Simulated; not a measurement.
# The substitutional impurity P_C in SiC (F-43m) at charge −1, part 2 of 2

How does the lattice of SiC (F-43m) respond to P_C at charge −1, and which states lie at the filling edge? The model is a cell of 54 host atoms with 1 C taken out and 1 P put in.

Plane-wave PAW DFT, r2SCAN, HSE06 and PBE0; relaxation and single points of a defect supercell at fixed charge in a uniform background.

So far: The structure; Relaxation, r2SCAN.

In doubt: a hybrid run on one k-point (step 3), which bears on gaps, levels and energies.

### 3. Relaxation, HSE06

Level of this step: plane-wave PAW DFT, HSE06; relaxation of all atoms of a supercell at fixed charge in a uniform background; PAW set soft_1.

A change of functional changes the forces, most of all where a carrier localises, so the structure is relaxed again under HSE06.

The sampling is now one point at (¼, ¼, ¼).

The input, qm1.hrelax/input.yaml:

```yaml
crystal:
  checkpoint: "../qm1.relax.run"
  host: checkpoint
total_charge: -1
basis:
  ecutwfc: 420
  xc_grid: 2
hamiltonian:
  xc: hse06
  pseudopotentials: { kind: paw, paw: { folder: soft_1 } }
kpoints:
  mp_grid: { grid: [1, 1, 1], shift: [0.25, 0.25, 0.25] }
scf:
  occupations: { method: fixed }
  max_iter: 100
output:
  forces: true
  charged_corrections:
    epsilon: 7.06
    static_epsilon: 10.43
    defect_position: [0.416667, 0.416667, 0.416667]
relax:
  f_tol: 0.03
  max_steps: 40
  escape_saddle: false
checkpoint:
  write: "../qm1.hrelax.run"
  compress: false
  write_wavefunctions: true
  write_every: 100000
```

Command:

```
$ dft run input.yaml --threads 8 --pin off --max-ram 18841MiB --backend cpu --events-out ev --progress --plain --runs-dir out
```

Numbers of over 12 decimals in the logs are rounded to 6 here.

The program printed:

```text
[...]
Warning: kpoints.mp_grid.shift: disabling space-group detection — at a shift other than 0 and half a step a hybrid functional's run that is held to the crystal's symmetry can end above its lowest state, and by default nothing tells of it, so the full k-mesh [...]
crystal.checkpoint: the structure is that of <dir>, a `relax` run, at its step 5: its result, under r2scan at a charge of -1 e; 54 atoms read, 0 with a starting moment; this deck's functional is hse06; no density is read with it (checkpoint.read); [...]
exact exchange: scf.exx.singularity resolves to wigner_seitz, which cuts the screened interaction at the faces of the exchange supercell's Wigner-Seitz cell, so that each pair interacts once, at the shortest of its separations (the periodic images that this [...]
[...]
davidson cushion auto → on  (no smearing: the cushion is to keep the highest requested band from converging to the state above it; pin scf.eigensolver.cushion to override)
Crystal: 54 atoms, lattice volume = 558.142 Å³
Basis set: ecut = 420 eV, 10969 PW (Γ), exchange–correlation on 128×128×128 points (8 copies of the dense FFT grid, shifted against one another)
Bands: 163, of which v1, the nominal top of the filled ones, is band 109 counted from 1 (108 counted from 0)
Symmetry: 1 space group operations
k-points: 1
[...]
SCF iter   1: F=—  HF=-24476.415340 eV  |F-HF|=—  |Δ(HF+E_count)|=         —  Δρ=1.38e-1  dr2=1.29e2  ethr=1.00e-1  ⟨swp⟩=6.0  Hψ=654  notcnv=0
[...]
SCF iter  13: F=-24436.298253 eV  HF=-24436.298253 eV  |F-HF|=4.17e-9  |Δ(HF+E_count)|=   3.02e-7  Δρ=1.48e-6  dr2=1.43e-8  ethr=4.89e-10  ⟨swp⟩=4.0  Hψ=469  notcnv=0
SCF 1 converged in 13 iterations: F = -24436.298253 eV  dr2 = 1.43e-8
[...]
Exchange kernel: α = 0.2500, screened, ω = 0.2079 Å⁻¹, Wigner–Seitz truncation, v(0) = 810.4318 eV·Å³, q-mesh 1×1×1, nearest image of the exchange supercell L = 9.24 Å, pair-density grid 36×36×36, without the augmentation charges, whose exchange is taken in [...]
Frozen-core exchange: fock
[...]
SCF iter   8: F=-24454.160974 eV  HF=-24454.160975 eV  |F-HF|=7.19e-7  |Δ(HF+E_count)|=   1.46e-5  Δρ=1.21e-5  dr2=5.96e-6  ethr=1.87e-8  ⟨swp⟩=3.0  Hψ=378  notcnv=0
SCF 2 stopped early in 8 iterations: F = -24454.160974 eV  dr2 = 5.96e-6
  Residual-converged pass: ⟨swp⟩=4.0  Hψ=493  notcnv=0  max |occ|·‖R‖ = 5.3e-6 eV (tolerance 6.7e-6 eV)  dr2=5.84e-6  dr2_onsite=1.33e-8  max |Δocc| = 0.0e0
hybrid outer 1: dexx = +6.856e-2 eV, tail = 3.22e-5 eV
SCF iter   1: F=—  HF=-24454.160625 eV  |F-HF|=—  |Δ(HF+E_count)|=         —  Δρ=2.15e-5  dr2=1.14e-5  ethr=7.39e-8  ⟨swp⟩=4.0  Hψ=376  notcnv=0
[...]
SCF iter   4: F=-24454.160624 eV  HF=-24454.160624 eV  |F-HF|=2.74e-9  |Δ(HF+E_count)|=   6.18e-8  Δρ=1.35e-6  dr2=2.71e-8  ethr=9.41e-11  ⟨swp⟩=4.0  Hψ=412  notcnv=0
SCF 3 converged in 4 iterations: F = -24454.160624 eV  dr2 = 2.71e-8
[...]
hybrid outer 2: dexx = +8.576e-7 eV, tail = 5.60e-8 eV, Δε = 7.64e-4 eV (about 4.24e-5 eV left of the loop's levels), ΔF = 3.89e-3 eV/Å (tail 9.92e-4)
WARN: the filled states extend beyond the cell (their overlap across the Brillouin zone is 0.041, against 0 in a metal and nearly 1 for localised states). With one k-point a hybrid's gap, moments and forces can then be wrong. [...]
relax step   1: F+E_penalty+E_count = -24454.16062389 eV  Δ(F+E_penalty+E_count) = +0.000e0 eV  max|allowed force component| = 5.841e-1 eV/Å  Δτ_max = 0.0000 Å  (25 SCF iters, accepted)
[...]
relax step   2: F+E_penalty+E_count = -24454.26095178 eV  Δ(F+E_penalty+E_count) = -1.003e-1 eV  max|allowed force component| = 2.813e-1 eV/Å  Δτ_max = 0.0536 Å  (10 SCF iters, dr2 threshold 2.13e-5 eV, accepted)
relax step   3: F+E_penalty+E_count = -24454.30153575 eV  Δ(F+E_penalty+E_count) = -4.058e-2 eV  max|allowed force component| = 1.429e-1 eV/Å  Δτ_max = 0.0440 Å  (12 SCF iters, dr2 threshold 4.95e-6 eV, accepted)
relax step   4: F+E_penalty+E_count = -24454.32780320 eV  Δ(F+E_penalty+E_count) = -2.627e-2 eV  max|allowed force component| = 8.986e-2 eV/Å  Δτ_max = 0.0535 Å  (12 SCF iters, dr2 threshold 4.73e-6 eV, accepted)
relax step   5: F+E_penalty+E_count = -24454.33261620 eV  Δ(F+E_penalty+E_count) = -4.813e-3 eV  max|allowed force component| = 8.236e-2 eV/Å  Δτ_max = 0.0353 Å  (12 SCF iters, dr2 threshold 2.08e-6 eV, accepted)
relax step   6: F+E_penalty+E_count = -24454.33338108 eV  Δ(F+E_penalty+E_count) = -7.649e-4 eV  max|allowed force component| = 4.354e-2 eV/Å  Δτ_max = 0.0060 Å  (10 SCF iters, dr2 threshold 2.68e-6 eV, accepted)
[...]
relax step   7: F+E_penalty+E_count = -24454.33379732 eV  Δ(F+E_penalty+E_count) = -4.162e-4 eV  max|allowed force component| = 7.344e-3 eV/Å  Δτ_max = 0.0040 Å  (12 SCF iters, accepted)
hybrid SCF converged: 2 outer / 12 inner (+0 warm-up), last move |dexx| = 3.74e-9 eV, tail = 6.59e-9 eV
Stability not checked: this state was not tested for a lower state beside it, because the functional holds exact exchange (a hybrid, or Hartree-Fock), whose exchange loop this test does not read (fock_operator; see scf.lower_state_search)
Free energy (F): -24454.333797 eV
[...]
Internal energy: -24454.333797 eV  (E = F + TS)
E sigma→0 (E₀):  -24454.333797 eV
Fermi energy:    11.522196 eV
[...]
--- Forces (eV/Å), atoms counted from 1 ---
  atom   1  Si    -0.00420463    -0.00366488    -0.00427567
  atom   2  C     -0.00007223     0.00049068    -0.00011493
  [... 9 atoms left out ...]
  atom  12  C      0.00030633     0.00110591    -0.00088608
  [... 3 atoms left out ...]
  atom  16  C      0.00054516    -0.00107490     0.00123316
  [... 7 atoms left out ...]
  atom  24  C      0.00090934     0.00055909    -0.00098251
  [... 2 atoms left out ...]
  atom  27  Si    -0.00303246    -0.00260465    -0.00303228
  atom  28  P     -0.00145557    -0.00104608    -0.00151471
  atom  29  Si     0.00248440     0.00296521    -0.00041659
  atom  30  C     -0.00085878    -0.00099914    -0.00173504
  [... 2 atoms left out ...]
  atom  33  Si     0.00291863    -0.00059387     0.00286637
  atom  34  C     -0.00091082    -0.00173825    -0.00087752
  [... 10 atoms left out ...]
  atom  45  Si    -0.00041307     0.00298636     0.00250079
  [... 9 atoms left out ...]
  max |Σ_I F_I| component: 1.39e-5 eV/Å
--- Charged-cell corrections in eV (Makov–Payne, q = -1.000 e, ε = 10.430) ---
[...]
E_corr1          = +0.242156  (monopole, q²α_M/2εL)
[...]
--- Band table (eV) ---
[...]
guard bands above this table: 15 of the run's 163 bands. The solve was not asked for them (output.publish_guard_bands: true or output.eigenvalues: true publishes all)
--- Relaxed structure (7 steps of the walk, 7 accepted, 0 SCFs on fresh bases) ---
  F+E_penalty+E_count = -24454.33379732 eV   max|allowed force component| = 7.344e-3 eV/Å
  atoms:
    - { symbol: Si, position: [0.000263, -0.000645, -0.000825] }
    - { symbol: C, position: [0.084314, 0.083405, 0.083227] }
    [... 9 atoms left out ...]
    - { symbol: C, position: [0.081063, 0.416711, 0.753370] }
    [... 3 atoms left out ...]
    - { symbol: C, position: [0.081065, 0.753544, 0.416535] }
    [... 7 atoms left out ...]
    - { symbol: C, position: [0.417619, 0.080156, 0.753370] }
    [... 2 atoms left out ...]
    - { symbol: Si, position: [0.314377, 0.313468, 0.313290] }
    - { symbol: P, position: [0.412014, 0.411105, 0.410927] }
    - { symbol: Si, position: [0.324812, 0.323907, 0.694964] }
    - { symbol: C, position: [0.417460, 0.416549, 0.754158] }
    [... 2 atoms left out ...]
    - { symbol: Si, position: [0.324816, 0.695138, 0.323729] }
    - { symbol: C, position: [0.417460, 0.754334, 0.416373] }
    [... 10 atoms left out ...]
    - { symbol: Si, position: [0.696051, 0.323907, 0.323726] }
    [... 9 atoms left out ...]
```

The job ended after 3 min (8 threads of Arm Neoverse V1, shared host; peak memory 1.3 GiB).

Step by step:

```tsv
step	energy less that of the first step (eV)	largest force component (eV/Å)
1	0.0000	0.5841
2	-0.1003	0.2813
3	-0.1409	0.1429
4	-0.1672	0.0899
5	-0.1720	0.0824
6	-0.1728	0.0435
7	-0.1732	0.0073
```

The atoms that moved most (Å):

```tsv
atom	dx	dy	dz	length
Si27	-0.103	-0.103	-0.103	0.178
P28	-0.063	-0.064	-0.063	0.109
Si9	-0.036	0.035	0.035	0.061
Si25	0.035	0.035	-0.036	0.061
Si21	0.034	-0.036	0.034	0.061
C10	0.036	-0.008	-0.008	0.038
C26	-0.008	-0.008	0.036	0.038
C22	-0.008	0.036	-0.008	0.038
```

The largest force component ends at 0.0073 eV/Å, within the tolerance of 0.03 eV/Å. The energy fell by 0.17 eV.

Neighbours of P28 at the end:

```tsv
atom	distance (Å)
Si33	2.147
Si45	2.147
Si29	2.147
Si27	2.210
C26	3.034
C10	3.034
C22	3.034
C16	3.114
C32	3.114
C40	3.114
C24	3.114
C44	3.114
C12	3.114
```

### 4. Levels and charges at this geometry

Defect states can disperse in a cell of this size, so the energy is taken again at a 2×2×2 shifted mesh, on the relaxed structure. This run also reports how far each state near the gap is spread.

The sampling is now a 2×2×2 shifted mesh.

The input, qm1.hyb/input.yaml:

```yaml
crystal:
  checkpoint: "../qm1.hrelax.run"
  host: checkpoint
total_charge: -1
basis:
  ecutwfc: 420
  xc_grid: 2
hamiltonian:
  xc: hse06
  pseudopotentials: { kind: paw, paw: { folder: soft_1 } }
kpoints:
  mp_grid: { grid: [2, 2, 2], shift: [0.5, 0.5, 0.5] }
scf:
  occupations: { method: fixed }
  max_iter: 100
output:
  forces: true
  charged_corrections:
    epsilon: 7.06
    static_epsilon: 10.43
    defect_position: [0.416667, 0.416667, 0.416667]
  eigenvalues: true
  eigenstates: { localisation: true }
  populations: true
checkpoint:
  read: "../qm1.hrelax.run"
  write: "../qm1.hyb.run"
  compress: false
  write_wavefunctions: false
  write_every: 100000
```

The program printed:

```text
[...]
Warning: the atoms were moved onto the symmetric positions of the space group found under crystal.symmetry.tolerance 1.0e-5 (fractional; [...]
Warning: checkpoint.read: the run can stay near the saved state's solution: 35 site(s) moved relative to the saved geometry (max |Δs| = 3.008e-6 fractional); [...]
[...]
Crystal: 54 atoms, lattice volume = 558.142 Å³
Basis set: ecut = 420 eV, 10969 PW (Γ), exchange–correlation on 128×128×128 points (8 copies of the dense FFT grid, shifted against one another)
Bands: 163, of which v1, the nominal top of the filled ones, is band 109 counted from 1 (108 counted from 0)
Symmetry: 6 space group operations
[...]
k-points: 2 of 8 (time reversal used)
[...]
SCF iter   7: F=-24443.458686 eV  HF=-24443.458688 eV  |F-HF|=2.13e-6  |Δ(HF+E_count)|=   5.22e-6  Δρ=3.94e-5  dr2=8.26e-6  ethr=2.81e-8  ⟨swp⟩=5.0  Hψ=971  notcnv=0
SCF 1 stopped early in 7 iterations: F = -24443.458686 eV  dr2 = 8.26e-6
[...]
atom  40  C     -0.02861728    -0.10759875    -0.18513274
  [... 4 atoms left out ...]
  atom  45  Si     0.09243781     0.02710025     0.02710025
  [... 9 atoms left out ...]
  max |Σ_I F_I| component: 9.21e-6 eV/Å
--- Charged-cell corrections in eV (Makov–Payne, q = -1.000 e, ε = 7.060 of the electrons, 10.430 with the ions) ---
[...]
E_corr1          = +0.357746  (monopole, q²α_M/2εL)
  F Makov-Payne    = n/a  (the rows are of the electrons' constant alone; dft place-levels tells what screens the charge)
[...]
--- Band table (eV) ---
[...]
--- Löwdin populations: 54 sites ---
  site symbol       q [e]
     0     Si      2.9950
     1      C      4.9735
[...]
11      C      4.9730
[...]
15      C      4.9730
[...]
23      C      4.9730
[...]
26     Si      3.1636
    27      P      5.1075
    28     Si      3.1185
  [... 2 atoms left out ...]
    31      C      4.9730
    32     Si      3.1185
  [... 6 atoms left out ...]
    39      C      4.9730
  [... 4 atoms left out ...]
    44     Si      3.1185
  [... 9 atoms left out ...]
  spilling = 0.011339 (of n_electrons = 218.000000)
[key lines of the parts left out:]
Free energy (F): -24460.761227 eV
Fermi energy:    11.504289 eV
```

Elapsed: 99 s, on 8 threads; peak memory 4.5 GiB; 12 min of CPU time.

Reading the cycles: dr2 is the Hartree energy of the density residual (eV), the measure of convergence; HF is the Harris–Foulkes estimate of the energy, which meets the free energy F at convergence.

Under HSE06 at a 2×2×2 shifted mesh the largest force component on this structure is 0.78 eV/Å, so it isn't at rest in these settings.

From eigenstates.tsv, first k-point; energies on the run's zero. The participation number counts the atoms that a state is spread over, of 54; bands count from 0.

```tsv
spin	band	energy (eV)	occupation	participation	largest share on	share
both	103	8.435	2.00	33.0	P28	0.07
both	104	8.435	2.00	33.0	P28	0.07
both	105	8.495	2.00	16.6	P28	0.16
both	106	8.985	2.00	32.4	P28	0.08
both	107	8.985	2.00	32.4	P28	0.08
both	108	11.504	2.00	25.0	Si27	0.13
both	109	12.363	0.00	49.4	Si19	0.03
both	110	12.363	0.00	49.4	Si7	0.03
both	111	12.808	0.00	45.2	Si35	0.04
both	112	13.077	0.00	45.1	P28	0.05
both	113	13.077	0.00	45.1	P28	0.05
```

Under HSE06 at the first k-point of a 2×2×2 shifted mesh, the highest filled state is spread over 25 of 54 atoms, and the lowest empty one, 0.86 eV above it, is spread over 49 of 54 atoms.

Löwdin populations of the atoms near the centre, and their excess over far atoms of the same element, which can also hold differences between inequivalent host sites (the log counts sites from 0):

```tsv
atom	distance from the centre (Å)	electrons	excess
P28	0.12	5.108	-
Si29	2.10	3.119	0.132
Si33	2.10	3.119	0.132
Si45	2.11	3.119	0.132
Si27	2.33	3.164	0.177
C12	3.11	4.973	0.003
C16	3.11	4.973	0.003
C24	3.11	4.973	0.003
```

### 5. Single point, PBE0

PBE0 on the same structure is run to see how far the result rests on the functional.

qm1.hyb2/input.yaml, as its differences from qm1.hyb/input.yaml of step 4:

```diff
@@ -8,3 +8,3 @@
 hamiltonian:
-  xc: hse06
+  xc: pbe0
   pseudopotentials: { kind: paw, paw: { folder: soft_1 } }
@@ -22,7 +22,5 @@
   eigenvalues: true
-  eigenstates: { localisation: true }
-  populations: true
 checkpoint:
   read: "../qm1.hrelax.run"
-  write: "../qm1.hyb.run"
+  write: "../qm1.hyb2.run"
   compress: false
```

The program printed:

```text
[...]
Warning: checkpoint.read: hamiltonian.xc differs: saved hse06, current pbe0; the SCF iterates under this deck's functional from the saved state
[...]
Crystal: 54 atoms, lattice volume = 558.142 Å³
Basis set: ecut = 420 eV, 10969 PW (Γ), exchange–correlation on 128×128×128 points (8 copies of the dense FFT grid, shifted against one another)
Bands: 163, of which v1, the nominal top of the filled ones, is band 109 counted from 1 (108 counted from 0)
Symmetry: 6 space group operations
[...]
k-points: 2 of 8 (time reversal used)
[...]
SCF iter   7: F=-24443.467078 eV  HF=-24443.467080 eV  |F-HF|=2.15e-6  |Δ(HF+E_count)|=   5.25e-6  Δρ=3.95e-5  dr2=8.30e-6  ethr=2.82e-8  ⟨swp⟩=5.0  Hψ=972  notcnv=0
SCF 1 stopped early in 7 iterations: F = -24443.467078 eV  dr2 = 8.30e-6
[...]
Frozen-core exchange: fock
[...]
Fermi energy:    11.279617 eV
[...]
--- Forces (eV/Å), atoms counted from 1 ---
  atom   1  Si     0.15440057     0.15440057     0.15440057
  atom   2  C     -0.04063669    -0.04063669    -0.04063669
  [... 9 atoms left out ...]
  atom  12  C     -0.11453511    -0.17545983    -0.03202947
  [... 3 atoms left out ...]
  atom  16  C     -0.11453511    -0.03202947    -0.17545983
  [... 7 atoms left out ...]
  atom  24  C     -0.17545983    -0.11453511    -0.03202947
  [... 2 atoms left out ...]
  atom  27  Si     0.67607555     0.67607555     0.67607555
  atom  28  P      0.11562668     0.11562668     0.11562668
  atom  29  Si     0.02695143     0.02695143     0.09537072
  [... 2 atoms left out ...]
  atom  32  C     -0.17545983    -0.03202947    -0.11453511
  atom  33  Si     0.02695143     0.09537072     0.02695143
  [... 6 atoms left out ...]
  atom  40  C     -0.03202947    -0.11453511    -0.17545983
  [... 4 atoms left out ...]
  atom  45  Si     0.09537072     0.02695143     0.02695143
  [... 9 atoms left out ...]
  max |Σ_I F_I| component: 1.85e-5 eV/Å
[...]
E_corr1          = +0.357746  (monopole, q²α_M/2εL)
[...]
--- Band table (eV) ---
[...]
[key lines of the parts left out:]
Free energy (F): -24467.010899 eV
```

The job ended after 1.7 min (8 threads; peak memory 4.5 GiB).

Under PBE0 at a 2×2×2 shifted mesh the largest force component on this structure is 0.68 eV/Å, so it isn't at rest in these settings. Filled and empty levels lie 1.40 eV apart.

### 6. Results

| Quantity | Value |
| --- | --- |
| charge | −1 |
| total moment | none, the run has no spin polarisation |
| energy gained in the first finished relaxation of this state as set up | 6.91 eV, from the randomly displaced start |
| largest displacement from the ideal sites (HSE06) | 0.45 Å, counted against the far atoms |
| neighbours of P28 (HSE06) | Si 2.15, Si 2.15, Si 2.15, Si 2.21, C 3.03, C 3.03, C 3.03 Å |
| move of P28 off its site | 0.12 Å |
| highest filled state at the first k-point | spread over 25 of 54 atoms |
| lowest empty state at the first k-point | 0.86 eV above it, spread over 49 of 54 atoms |

At charge −1 the cell relaxes by 6.91 eV from its start (a figure that depends in part on that start) in its first finished relaxation; after the last one (HSE06) atoms stand up to 0.45 Å from the ideal sites; at the first k-point the highest filled state is spread over 25 of 54 atoms and the lowest empty one lies 0.86 eV above it. The energy fell by 6.908 eV from the randomly displaced start; against the sites as typed, Si27 ends farthest off, by 0.26 Å, once the mean shift is taken out. Under HSE06, from the first step to the last the energy fell by 0.173 eV, and the largest move was 0.18 Å (Si27). Judged within 0.08 Å, the space group went from F-43m to R3m. Under HSE06 at a 2×2×2 shifted mesh the largest force component on this structure is 0.78 eV/Å, so it isn't at rest in these settings. Keep in mind: the structures are those of HSE06; force components of up to 0.68 eV/Å remain in a run at the final settings.

[Logs are printed without paths, hosts, clocks, repeated set-up lines and the standing remarks that a program may print on its own settings, such as how far it seeks lower states.]

[Hosts, paths, dates, database ids (printed as entryN), source tags and the programs' standing remarks are cut or masked in the printed files.]

[A defect's name tells the site on which it was built; relaxed atoms can leave that site.]

[For some hosts the program warned that the k-mesh of the response run may be too coarse for force constants and the static dielectric constant; such warnings are not shown here.]
